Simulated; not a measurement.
## BiAs (built on the sites of a database entry of YAs), mode at Γ of 141.4i cm⁻¹, pattern of space group no. 160: energy from the parent against largest atomic shift, fitted and tested on a withheld row

System: BiAs (built on the sites of a database entry of YAs), mode at Γ of 141.4i cm⁻¹, pattern of space group no. 160, 1 Bi and 1 As in the cell. Cell as run: a = 4.301, b = 4.301, c = 4.301 Å, angles 60.0, 60.0, 60.0°, 2 atoms. From the study “BiAs (built on the sites of a database entry of YAs): following an unstable mode”.

Method: DFT RPBE, scalar-relativistic, plane waves, PAW. Settings shared by all rows: cutoff 420 eV, 12×12×12 k-mesh, Methfessel-Paxton occupations, smearing width 0.15 eV. Each path keeps the symmetry of its pattern, so a lower phase may lie along a pattern not tried. Spin-orbit coupling is left out, which can matter for the heavy elements here. The starting cell was built on a prototype and not taken from a measurement, so the phase need not exist.

Results; the value marked ? is withheld:

```csv
largest atomic shift (Å),energy from the parent (meV/atom)
0,0.0
0.04,-2.9
0.08,-10.1
0.14,?
0.22,-34.2
0.32,-18.3
0.45,68.4
```

**Question.** Fit the rows given and predict the energy from the parent at largest atomic shift = 0.14 Å.

**Law.** Measured from the parent, where it is zero, the energy is expanded in even powers of the amplitude, as for a mode whose two signs are alike. In symbols, E = c2 u² + c4 u⁴ + c6 u⁶, with energy from the parent in meV/atom.

**Fit.** Least squares on 5 rows gives c2 = -1365.29, c4 = 14878.7 and c6 = -31945.1.

```
largest atomic shift (Å)  computed     fit  computed − fit
                    0.04      -2.9   -2.15           -0.75
                    0.08     -10.1   -8.14           -1.96
                    0.22     -34.2  -34.85            0.65
                    0.32     -18.3  -18.09           -0.21
                    0.45      68.4   68.38            0.02
```

The quadratic term is negative, so the parent is unstable along this mode; the fit's minimum lies at u = 0.237 Å, 35.4 meV/atom down.

**Prediction.** At largest atomic shift = 0.14 Å the law predicts -21.28 meV/atom. The computed value is -23.6 meV/atom, 2.32 below the prediction (10.9 % of it). The row lies between fitted rows, so this is an interpolation. The miss is 2.3 times the rms residual of the fit, 0.99.

Measured cost of this study's runs, whether or not they are used above (RPBE, BiAs, 2 atoms, cutoff 420 eV), all on 4 threads of AMD EPYC 7R43 (Zen 3), shared host:

| run | k-mesh | runs | wall time |
| --- | --- | --- | --- |
| SCF | 6×6×6 | 1 | 1.1 s |
| cell relaxation | 8×8×8 | 1 | 8.2 s |
| cell relaxation | 10×10×10 | 2 | 5 to 18 s each |
| SCF | 10×10×10 | 1 | 1.6 s |
| cell relaxation | 12×12×12 | 2 | 2.3 to 38 s each |
| SCF | 12×12×12 | 15 | 2.2 to 7.7 s each |
| DFPT phonons | 12×12×12 | 1 | 13 s |
| DFPT phonons | 10×10×10 | 1 | 5 min |

[Logs are printed without paths, hosts, clocks, repeated set-up lines and the standing remarks that a program may print on its own settings, such as how far it seeks lower states.]

[Hosts, paths, dates, database ids (printed as entryN), source tags and the programs' standing remarks are cut or masked in the printed files.]
